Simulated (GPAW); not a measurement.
# A C4 chain between two Ga chains: converging a transmission, part 2 of 4

Wanted: a convergence study of zero-bias transport through a C4 chain between two Ga chains, with run times.

GPAW 26.7.0; GPAW LCAO, PAW setups; Landauer transmission from Green's functions with principal layers (ASE), zero bias.

So far, transmission at the Fermi level (one spin): step 2 (base settings) 1.70; step 3 (broadening 1.00e-6 eV) 1.70; step 4 (broadening 0.001 eV) 1.66; step 6 (broadening 0.05 eV) 0.457; step 8 (another cell) 1.54.

## 9. Varying the width of the vacuum box, box 6 × 6 Å

The cell differs from the one that the last finished run ended in (a 5.000 → 6.000 Å, b 5.000 → 6.000 Å).

The input, run.py:

```python
import json
import numpy as np
from ase import Atoms
from ase.transport.calculators import TransportCalculator
from gpaw import GPAW, FermiDirac
from gpaw.lcao.tools import get_lcao_hamiltonian
from scipy.linalg import eigh

# The junction with lead layers at both ends, along the third cell vector
device = Atoms(
    ['Ga', 'Ga', 'Ga', 'Ga', 'Ga', 'C', 'C', 'C', 'C', 'Ga', 'Ga', 'Ga', 'Ga', 'Ga'],
    positions=[
        [3.00000, 3.00000, 1.27500],
        [3.00000, 3.00000, 3.82500],
        [3.00000, 3.00000, 6.37500],
        [3.00000, 3.00000, 8.92500],
        [3.00000, 3.00000, 11.47500],
        [3.00000, 3.00000, 13.32340],
        [3.00000, 3.00000, 14.55340],
        [3.00000, 3.00000, 15.89340],
        [3.00000, 3.00000, 17.12340],
        [3.00000, 3.00000, 18.97180],
        [3.00000, 3.00000, 21.52180],
        [3.00000, 3.00000, 24.07180],
        [3.00000, 3.00000, 26.62180],
        [3.00000, 3.00000, 29.17180]],
    cell=[[6.0, 0.0, 0.0], [0.0, 6.0, 0.0], [0.0, 0.0, 30.4468]],
    pbc=True)

# One principal layer of the lead: the first 3 atoms of the device
lead = Atoms(
    ['Ga', 'Ga', 'Ga'],
    positions=[
        [3.00000, 3.00000, 1.27500],
        [3.00000, 3.00000, 3.82500],
        [3.00000, 3.00000, 6.37500]],
    cell=[[6.0, 0.0, 0.0], [0.0, 6.0, 0.0], [0.0, 0.0, 7.65]],
    pbc=True)

settings = dict(mode='lcao', basis='dzp', xc='PBE', h=0.2,
                occupations=FermiDirac(0.1), maxiter=250,
                mixer=dict(beta=0.1, nmaxold=8, weight=100.0),
                convergence=dict(density=0.0001))
energies = np.arange(-3, 3 + 1e-9, 0.075)
eta = 0.0001
n1, n2 = 1, 1
# k and -k transmit alike, so half of the mesh across the current serves
mesh = [(i, j) for i in range(n1) for j in range(n2) if (i, j) <= (-i % n1, -j % n2)]
weights = np.array([1 if (i, j) == (-i % n1, -j % n2) else 2 for i, j in mesh]) / (n1 * n2)

# [... helper functions left out ...]
fermi_lead = ground_state(lead, (1, 1, 15), 'lead.txt')
fermi_device = ground_state(device, (1, 1, 3), 'device.txt')
# [... loop over the mesh left out, but for ...]
        # Shift the lead onto the potential of the device's first layer
        shift = ((H[:, 0, 0] - H0[:, 0, 0]) / S0[0, 0]).real.mean()
# [...]
kT = 8.617333e-5 * 300
bias = [0.1, 0.2, 0.5, 1.0, 1.5, 2.0]
# [... integrals and printing left out ...]
```

Launch:

```bash
OMP_NUM_THREADS=1 OPENBLAS_NUM_THREADS=2 python run.py
```

The program printed:

```text
basis functions: device 182, principal layer 39
Fermi level: lead -1.2788 eV, device -1.4301 eV; lead shifted by -0.0270 eV
largest coupling past the next layer 6.00e-05 eV, largest misfit of the first layer 0.050 eV
  E-E_F (eV)   T (one spin)  [channel counts left out]
    -3.000    1.1101e-03
    -2.925    1.0878e-03
    -2.850    1.0669e-03
    -2.775    1.0473e-03
    -2.700    1.0290e-03
    -2.625    1.0120e-03
    -2.550    9.9634e-04
    -2.475    9.8193e-04
    -2.400    9.6885e-04
    -2.325    9.5715e-04
    -2.250    9.4693e-04
    -2.175    9.3834e-04
    -2.100    9.3166e-04
    -2.025    9.2734e-04
    -1.950    9.2612e-04
    -1.875    9.2880e-04
[...]
2.475    1.9977e+00
     2.550    1.9964e+00
     2.625    1.9947e+00
     2.700    1.9922e+00
     2.775    1.9887e+00
     2.850    1.9842e+00
     2.925    1.9783e+00
     3.000    1.9707e+00
conductance at 300 K: 1.6872 G0 a cell; thermopower -3.717 uV/K
current from the zero-bias T(E) at 0.1 V: 13.02 uA
current from the zero-bias T(E) at 0.2 V: 25.676 uA
current from the zero-bias T(E) at 0.5 V: 55.842 uA
current from the zero-bias T(E) at 1.0 V: 91.507 uA
current from the zero-bias T(E) at 1.5 V: 128.49 uA
current from the zero-bias T(E) at 2.0 V: 166.61 uA
```

It took 46 s on 2 threads of Arm Neoverse V1, shared host; peak memory 0.61 GiB.

Numbers from this step:

```yaml
conductance: 1.687 G₀
largest_coupling_past_the_next_principal_layer: 6.00e-5 eV
largest_misfit_of_the_first_principal_layer: 0.04979 eV
shift_that_aligns_the_lead: -0.02703 eV
transmission_at_the_fermi_level_one_spin: 1.706
```

One spin. The transmission, zone mean by energy, zero at the Fermi level:

energy (eV), transmission, zone mean and a bar:
```
  -3.0000       0.00 
  -2.7750       0.00 
  -2.4750       0.00 
  -2.2500       0.00 
  -2.0250       0.00 
  -1.7250       0.00 
  -1.5000       0.00 
  -1.2750       0.00 
  -0.9750       0.00 
  -0.7500       0.00 
  -0.5250       0.00 
  -0.2250       0.37 ######
   0.0000       1.71 ##########################
   0.2250       1.75 ##########################
   0.5250       1.88 ############################
   0.7500       1.94 #############################
   0.9750       1.98 ##############################
   1.2750       2.00 ##############################
   1.5000       1.99 ##############################
   1.7250       1.99 ##############################
   2.0250       2.00 ##############################
   2.2500       2.00 ##############################
   2.4750       2.00 ##############################
   2.7750       1.99 ##############################
   3.0000       1.97 ##############################
```

Not self-consistent under bias; the bias window is split evenly. Table of current through one cell, from the zero-bias transmission by bias:

```
bias (V)  current through one cell, from the zero-bias transmission (μA)
   0.100                                                            13.0
   0.200                                                            25.7
   0.500                                                            55.8
   1.000                                                            91.5
   1.500                                                             128
   2.000                                                             167
```

The conductance equals that of the base run to 0.2 %.

## 10. Width of the vacuum box, box 7.5 × 7.5 Å

The cell differs from the one that the last finished run ended in (a 6.000 → 7.500 Å, b 6.000 → 7.500 Å).

run.py: that of step 9 with these lines changed.

```diff
@@ -12,17 +12,17 @@
     positions=[
-        [3.00000, 3.00000, 1.27500],
-        [3.00000, 3.00000, 3.82500],
-        [3.00000, 3.00000, 6.37500],
-        [3.00000, 3.00000, 8.92500],
-        [3.00000, 3.00000, 11.47500],
-        [3.00000, 3.00000, 13.32340],
-        [3.00000, 3.00000, 14.55340],
-        [3.00000, 3.00000, 15.89340],
-        [3.00000, 3.00000, 17.12340],
-        [3.00000, 3.00000, 18.97180],
-        [3.00000, 3.00000, 21.52180],
-        [3.00000, 3.00000, 24.07180],
-        [3.00000, 3.00000, 26.62180],
-        [3.00000, 3.00000, 29.17180]],
-    cell=[[6.0, 0.0, 0.0], [0.0, 6.0, 0.0], [0.0, 0.0, 30.4468]],
+        [3.75000, 3.75000, 1.27500],
+        [3.75000, 3.75000, 3.82500],
+        [3.75000, 3.75000, 6.37500],
+        [3.75000, 3.75000, 8.92500],
+        [3.75000, 3.75000, 11.47500],
+        [3.75000, 3.75000, 13.32340],
+        [3.75000, 3.75000, 14.55340],
+        [3.75000, 3.75000, 15.89340],
+        [3.75000, 3.75000, 17.12340],
+        [3.75000, 3.75000, 18.97180],
+        [3.75000, 3.75000, 21.52180],
+        [3.75000, 3.75000, 24.07180],
+        [3.75000, 3.75000, 26.62180],
+        [3.75000, 3.75000, 29.17180]],
+    cell=[[7.5, 0.0, 0.0], [0.0, 7.5, 0.0], [0.0, 0.0, 30.4468]],
     pbc=True)
@@ -33,6 +33,6 @@
     positions=[
-        [3.00000, 3.00000, 1.27500],
-        [3.00000, 3.00000, 3.82500],
-        [3.00000, 3.00000, 6.37500]],
-    cell=[[6.0, 0.0, 0.0], [0.0, 6.0, 0.0], [0.0, 0.0, 7.65]],
+        [3.75000, 3.75000, 1.27500],
+        [3.75000, 3.75000, 3.82500],
+        [3.75000, 3.75000, 6.37500]],
+    cell=[[7.5, 0.0, 0.0], [0.0, 7.5, 0.0], [0.0, 0.0, 7.65]],
     pbc=True)
```

The program printed:

```text
basis functions: device 182, principal layer 39
Fermi level: lead -2.3377 eV, device -2.4419 eV; lead shifted by -0.0623 eV
largest coupling past the next layer 6.03e-05 eV, largest misfit of the first layer 0.063 eV
  E-E_F (eV)   T (one spin)  [channel counts left out]
    -3.000    1.0835e-03
    -2.925    1.0592e-03
    -2.850    1.0363e-03
[...]
2.925    1.9722e+00
     3.000    1.9639e+00
conductance at 300 K: 1.6923 G0 a cell; thermopower -0.5468 uV/K
current from the zero-bias T(E) at 0.1 V: 13.083 uA
current from the zero-bias T(E) at 0.2 V: 25.93 uA
current from the zero-bias T(E) at 0.5 V: 57.445 uA
current from the zero-bias T(E) at 1.0 V: 93.614 uA
current from the zero-bias T(E) at 1.5 V: 130.53 uA
current from the zero-bias T(E) at 2.0 V: 168.28 uA
```

Wall time 43 s (2 threads); peak memory 0.79 GiB.

The conductance equals that of the base run to 0.2 %.

## 11. Varying the width of the vacuum box, box 11 × 11 Å

The cell differs from the one that the last finished run ended in (a 7.500 → 11.000 Å, b 7.500 → 11.000 Å).

run.py: that of step 10 with these lines changed.

```diff
@@ -12,17 +12,17 @@
     positions=[
-        [3.75000, 3.75000, 1.27500],
-        [3.75000, 3.75000, 3.82500],
-        [3.75000, 3.75000, 6.37500],
-        [3.75000, 3.75000, 8.92500],
-        [3.75000, 3.75000, 11.47500],
-        [3.75000, 3.75000, 13.32340],
-        [3.75000, 3.75000, 14.55340],
-        [3.75000, 3.75000, 15.89340],
-        [3.75000, 3.75000, 17.12340],
-        [3.75000, 3.75000, 18.97180],
-        [3.75000, 3.75000, 21.52180],
-        [3.75000, 3.75000, 24.07180],
-        [3.75000, 3.75000, 26.62180],
-        [3.75000, 3.75000, 29.17180]],
-    cell=[[7.5, 0.0, 0.0], [0.0, 7.5, 0.0], [0.0, 0.0, 30.4468]],
+        [5.50000, 5.50000, 1.27500],
+        [5.50000, 5.50000, 3.82500],
+        [5.50000, 5.50000, 6.37500],
+        [5.50000, 5.50000, 8.92500],
+        [5.50000, 5.50000, 11.47500],
+        [5.50000, 5.50000, 13.32340],
+        [5.50000, 5.50000, 14.55340],
+        [5.50000, 5.50000, 15.89340],
+        [5.50000, 5.50000, 17.12340],
+        [5.50000, 5.50000, 18.97180],
+        [5.50000, 5.50000, 21.52180],
+        [5.50000, 5.50000, 24.07180],
+        [5.50000, 5.50000, 26.62180],
+        [5.50000, 5.50000, 29.17180]],
+    cell=[[11.0, 0.0, 0.0], [0.0, 11.0, 0.0], [0.0, 0.0, 30.4468]],
     pbc=True)
@@ -33,6 +33,6 @@
     positions=[
-        [3.75000, 3.75000, 1.27500],
-        [3.75000, 3.75000, 3.82500],
-        [3.75000, 3.75000, 6.37500]],
-    cell=[[7.5, 0.0, 0.0], [0.0, 7.5, 0.0], [0.0, 0.0, 7.65]],
+        [5.50000, 5.50000, 1.27500],
+        [5.50000, 5.50000, 3.82500],
+        [5.50000, 5.50000, 6.37500]],
+    cell=[[11.0, 0.0, 0.0], [0.0, 11.0, 0.0], [0.0, 0.0, 7.65]],
     pbc=True)
```

The program printed:

```text
basis functions: device 182, principal layer 39
Fermi level: lead -3.1786 eV, device -3.2540 eV; lead shifted by -0.0639 eV
largest coupling past the next layer 6.03e-05 eV, largest misfit of the first layer 0.064 eV
  E-E_F (eV)   T (one spin)  [channel counts left out]
    -3.000    1.0784e-03
    -2.925    1.0542e-03
    -2.850    1.0314e-03
[...]
2.925    1.9713e+00
     3.000    1.9633e+00
conductance at 300 K: 1.6955 G0 a cell; thermopower -0.3736 uV/K
current from the zero-bias T(E) at 0.1 V: 13.109 uA
current from the zero-bias T(E) at 0.2 V: 25.991 uA
current from the zero-bias T(E) at 0.5 V: 57.61 uA
current from the zero-bias T(E) at 1.0 V: 93.877 uA
current from the zero-bias T(E) at 1.5 V: 130.78 uA
current from the zero-bias T(E) at 2.0 V: 168.45 uA
```

It took 53 s on 2 threads; peak memory 1.4 GiB.

One spin. The transmission, zone mean by energy, zero at the Fermi level:

```csv
energy (eV),"transmission, zone mean"
-3.0000,0.00108
-2.7750,0.00101
-2.4750,9.4e-4
-2.2500,9.0e-4
-2.0250,8.7e-4
-1.7250,8.7e-4
-1.5000,4.6e-5
-1.2750,7.4e-4
-0.9750,7.7e-4
-0.7500,7.8e-4
-0.5250,7.8e-4
-0.2250,0.521
0.0000,1.70
0.2250,1.73
0.5250,1.89
0.7500,1.92
0.9750,1.96
1.2750,2.00
1.5000,2.00
1.7250,2.00
2.0250,1.99
2.2500,1.99
2.4750,1.99
2.7750,1.98
3.0000,1.96
```

The conductance, 1.70 G₀, lies 0.4 % above that of the base run.

## 12. Width of the vacuum box, box 13 × 13 Å

The cell differs from the one that the last finished run ended in (a 11.000 → 13.000 Å, b 11.000 → 13.000 Å).

run.py: that of step 11 with these lines changed.

```diff
@@ -12,17 +12,17 @@
     positions=[
-        [5.50000, 5.50000, 1.27500],
-        [5.50000, 5.50000, 3.82500],
-        [5.50000, 5.50000, 6.37500],
-        [5.50000, 5.50000, 8.92500],
-        [5.50000, 5.50000, 11.47500],
-        [5.50000, 5.50000, 13.32340],
-        [5.50000, 5.50000, 14.55340],
-        [5.50000, 5.50000, 15.89340],
-        [5.50000, 5.50000, 17.12340],
-        [5.50000, 5.50000, 18.97180],
-        [5.50000, 5.50000, 21.52180],
-        [5.50000, 5.50000, 24.07180],
-        [5.50000, 5.50000, 26.62180],
-        [5.50000, 5.50000, 29.17180]],
-    cell=[[11.0, 0.0, 0.0], [0.0, 11.0, 0.0], [0.0, 0.0, 30.4468]],
+        [6.50000, 6.50000, 1.27500],
+        [6.50000, 6.50000, 3.82500],
+        [6.50000, 6.50000, 6.37500],
+        [6.50000, 6.50000, 8.92500],
+        [6.50000, 6.50000, 11.47500],
+        [6.50000, 6.50000, 13.32340],
+        [6.50000, 6.50000, 14.55340],
+        [6.50000, 6.50000, 15.89340],
+        [6.50000, 6.50000, 17.12340],
+        [6.50000, 6.50000, 18.97180],
+        [6.50000, 6.50000, 21.52180],
+        [6.50000, 6.50000, 24.07180],
+        [6.50000, 6.50000, 26.62180],
+        [6.50000, 6.50000, 29.17180]],
+    cell=[[13.0, 0.0, 0.0], [0.0, 13.0, 0.0], [0.0, 0.0, 30.4468]],
     pbc=True)
@@ -33,6 +33,6 @@
     positions=[
-        [5.50000, 5.50000, 1.27500],
-        [5.50000, 5.50000, 3.82500],
-        [5.50000, 5.50000, 6.37500]],
-    cell=[[11.0, 0.0, 0.0], [0.0, 11.0, 0.0], [0.0, 0.0, 7.65]],
+        [6.50000, 6.50000, 1.27500],
+        [6.50000, 6.50000, 3.82500],
+        [6.50000, 6.50000, 6.37500]],
+    cell=[[13.0, 0.0, 0.0], [0.0, 13.0, 0.0], [0.0, 0.0, 7.65]],
     pbc=True)
```

The program printed:

```text
basis functions: device 182, principal layer 39
Fermi level: lead -3.3662 eV, device -3.4377 eV; lead shifted by -0.0642 eV
largest coupling past the next layer 6.03e-05 eV, largest misfit of the first layer 0.065 eV
  E-E_F (eV)   T (one spin)  [channel counts left out]
    -3.000    1.0784e-03
    -2.925    1.0543e-03
    -2.850    1.0314e-03
[...]
2.925    1.9714e+00
     3.000    1.9633e+00
conductance at 300 K: 1.6998 G0 a cell; thermopower -0.3317 uV/K
current from the zero-bias T(E) at 0.1 V: 13.143 uA
current from the zero-bias T(E) at 0.2 V: 26.056 uA
current from the zero-bias T(E) at 0.5 V: 57.734 uA
current from the zero-bias T(E) at 1.0 V: 94.041 uA
current from the zero-bias T(E) at 1.5 V: 130.97 uA
current from the zero-bias T(E) at 2.0 V: 168.64 uA
```

The job ended after 63 s (2 threads; peak memory 1.7 GiB).

One spin. The transmission, zone mean by energy, zero at the Fermi level:

```csv
energy (eV),"transmission, zone mean"
-3.0000,0.00108
-2.7750,0.00101
-2.4750,9.4e-4
-2.2500,9.0e-4
-2.0250,8.7e-4
-1.7250,8.7e-4
-1.5000,5.6e-5
-1.2750,7.4e-4
-0.9750,7.7e-4
-0.7500,7.8e-4
-0.5250,7.8e-4
-0.2250,0.520
0.0000,1.71
0.2250,1.73
0.5250,1.89
0.7500,1.92
0.9750,1.96
1.2750,2.00
1.5000,2.00
1.7250,2.00
2.0250,1.99
2.2500,1.99
2.4750,1.99
2.7750,1.98
3.0000,1.96
```

The conductance, 1.70 G₀, lies 0.6 % above that of the base run.

## 13. Convergence in the width of the vacuum box

The runs and the base run on one axis.

This step: convergence of the conductance (GPAW 26.7.0).

Table of conductance by width of the vacuum box:

```csv
width of the vacuum box (Å),conductance (G₀)
5.00,1.52
6.00,1.69
7.50,1.69
9.00,1.69
11.00,1.70
13.00,1.70
```

## 14. Varying the lead periods between scatterer and principal layer, 10 atoms: buffer = 0

Lead periods next to the scatterer let its potential die away before the semi-infinite lead is joined.

This step: GPAW LCAO, PAW setups; Landauer transmission from Green's functions with principal layers (ASE), zero bias (GPAW 26.7.0).

System of this step: C4 chain between two Ga chains. The cell holds 10 atoms: 6 Ga and 4 C. Cell: a = 9.000 Å, b = 9.000 Å, c = 20.247 Å, α = 90.0°, β = 90.0°, γ = 90.0°. Regions: left lead, 3 atoms (3 Ga); channel, 4 atoms (4 C); right lead, 3 atoms (3 Ga). Vacuum lies along a and b. The structure is stacked along c, and the current runs across the ab planes.

The input, run.py:

```python
import json
import numpy as np
from ase import Atoms
from ase.transport.calculators import TransportCalculator
from gpaw import GPAW, FermiDirac
from gpaw.lcao.tools import get_lcao_hamiltonian
from scipy.linalg import eigh

# The junction with lead layers at both ends, along the third cell vector
device = Atoms(
    ['Ga', 'Ga', 'Ga', 'C', 'C', 'C', 'C', 'Ga', 'Ga', 'Ga'],
    positions=[
        [4.50000, 4.50000, 1.27500],
        [4.50000, 4.50000, 3.82500],
        [4.50000, 4.50000, 6.37500],
        [4.50000, 4.50000, 8.22340],
        [4.50000, 4.50000, 9.45340],
        [4.50000, 4.50000, 10.79340],
        [4.50000, 4.50000, 12.02340],
        [4.50000, 4.50000, 13.87180],
        [4.50000, 4.50000, 16.42180],
        [4.50000, 4.50000, 18.97180]],
    cell=[[9.0, 0.0, 0.0], [0.0, 9.0, 0.0], [0.0, 0.0, 20.2468]],
    pbc=True)

# One principal layer of the lead: the first 3 atoms of the device
lead = Atoms(
    ['Ga', 'Ga', 'Ga'],
    positions=[
        [4.50000, 4.50000, 1.27500],
        [4.50000, 4.50000, 3.82500],
        [4.50000, 4.50000, 6.37500]],
    cell=[[9.0, 0.0, 0.0], [0.0, 9.0, 0.0], [0.0, 0.0, 7.65]],
    pbc=True)

settings = dict(mode='lcao', basis='dzp', xc='PBE', h=0.2,
                occupations=FermiDirac(0.1), maxiter=250,
                mixer=dict(beta=0.1, nmaxold=8, weight=100.0),
                convergence=dict(density=0.0001))
energies = np.arange(-3, 3 + 1e-9, 0.075)
eta = 0.0001
n1, n2 = 1, 1
# k and -k transmit alike, so half of the mesh across the current serves
mesh = [(i, j) for i in range(n1) for j in range(n2) if (i, j) <= (-i % n1, -j % n2)]
weights = np.array([1 if (i, j) == (-i % n1, -j % n2) else 2 for i, j in mesh]) / (n1 * n2)

# [... helper functions left out ...]
fermi_lead = ground_state(lead, (1, 1, 15), 'lead.txt')
fermi_device = ground_state(device, (1, 1, 4), 'device.txt')
# [... loop over the mesh left out, but for ...]
        # Shift the lead onto the potential of the device's first layer
        shift = ((H[:, 0, 0] - H0[:, 0, 0]) / S0[0, 0]).real.mean()
# [...]
kT = 8.617333e-5 * 300
bias = [0.1, 0.2, 0.5, 1.0, 1.5, 2.0]
# [... integrals and printing left out ...]
```

The program printed:

```text
basis functions: device 130, principal layer 39
Fermi level: lead -2.8498 eV, device -2.9166 eV; lead shifted by 0.0711 eV
largest coupling past the next layer 6.03e-05 eV, largest misfit of the first layer 2.699 eV
  E-E_F (eV)   T (one spin)  [channel counts left out]
    -3.000    1.1056e-03
    -2.925    1.0847e-03
    -2.850    1.0652e-03
    -2.775    1.0470e-03
    -2.700    1.0299e-03
    -2.625    1.0141e-03
    -2.550    9.9936e-04
    -2.475    9.8571e-04
    -2.400    9.7309e-04
    -2.325    9.6150e-04
    -2.250    9.5090e-04
    -2.175    9.4133e-04
    -2.100    9.3280e-04
    -2.025    9.2539e-04
    -1.950    9.1924e-04
    -1.875    9.1457e-04
[...]
2.475    1.9936e+00
     2.550    1.9914e+00
     2.625    1.9886e+00
     2.700    1.9850e+00
     2.775    1.9805e+00
     2.850    1.9750e+00
     2.925    1.9684e+00
     3.000    1.9605e+00
conductance at 300 K: 1.6 G0 a cell; thermopower 0.2525 uV/K
current from the zero-bias T(E) at 0.1 V: 12.402 uA
current from the zero-bias T(E) at 0.2 V: 24.712 uA
current from the zero-bias T(E) at 0.5 V: 51.822 uA
current from the zero-bias T(E) at 1.0 V: 85.859 uA
current from the zero-bias T(E) at 1.5 V: 122.39 uA
current from the zero-bias T(E) at 2.0 V: 160.36 uA
```

Elapsed: 29 s, on 2 threads; peak memory 0.73 GiB.

This step gave:

| Property | Result |
| --- | --- |
| conductance | 1.600 G₀ |
| largest misfit of the first principal layer | 2.699 eV |
| shift that aligns the lead | 0.07107 eV |
| basis functions of the junction | 130 |
| transmission at the Fermi level (one spin) | 1.591 |

One spin. Transmission, zone mean against energy, zero at the Fermi level:

```csv
energy (eV),"transmission, zone mean"
-3.00,0.00111
-2.77,0.00105
-2.55,1.0e-3
-2.40,9.7e-4
-2.17,9.4e-4
-1.95,9.2e-4
-1.73,9.1e-4
-1.57,9.3e-4
-1.35,3.4e-4
-1.12,7.5e-4
-0.90,7.7e-4
-0.75,7.7e-4
-0.53,7.7e-4
-0.30,7.7e-4
-0.15,1.77
-0.07,1.64
0.00,1.59
0.07,1.59
0.30,1.70
0.53,1.84
0.75,1.93
0.90,1.97
1.12,1.99
1.35,2.00
1.57,2.00
1.73,2.00
1.95,2.00
2.17,2.00
2.40,2.00
2.55,1.99
2.77,1.98
3.00,1.96
```

Not self-consistent under bias; the bias window is split evenly. Table of current through one cell, from the zero-bias transmission by bias:

```
bias (V)  current through one cell, from the zero-bias transmission (μA)
   0.100                                                            12.4
   0.200                                                            24.7
   0.500                                                            51.8
   1.000                                                            85.9
   1.500                                                             122
   2.000                                                             160
```

The conductance, 1.60 G₀, lies 5.3 % below that of the base run. Couplings past the next layer reach 6.0e-5 eV, small enough to drop; the matrix elements of the cell's first layer differ from the bulk lead's by up to 2.7 eV. That layer keeps its own values in the calculation, and only beyond it is the lead taken as perfect.

(Continued in part 3 of 4.)

[Logs are printed without paths, hosts, clocks, repeated set-up lines and the standing remarks that a program may print on its own settings, such as how far it seeks lower states.]

[Hosts, paths, dates, database ids (printed as entryN), source tags and the programs' standing remarks are cut or masked in the printed files.]
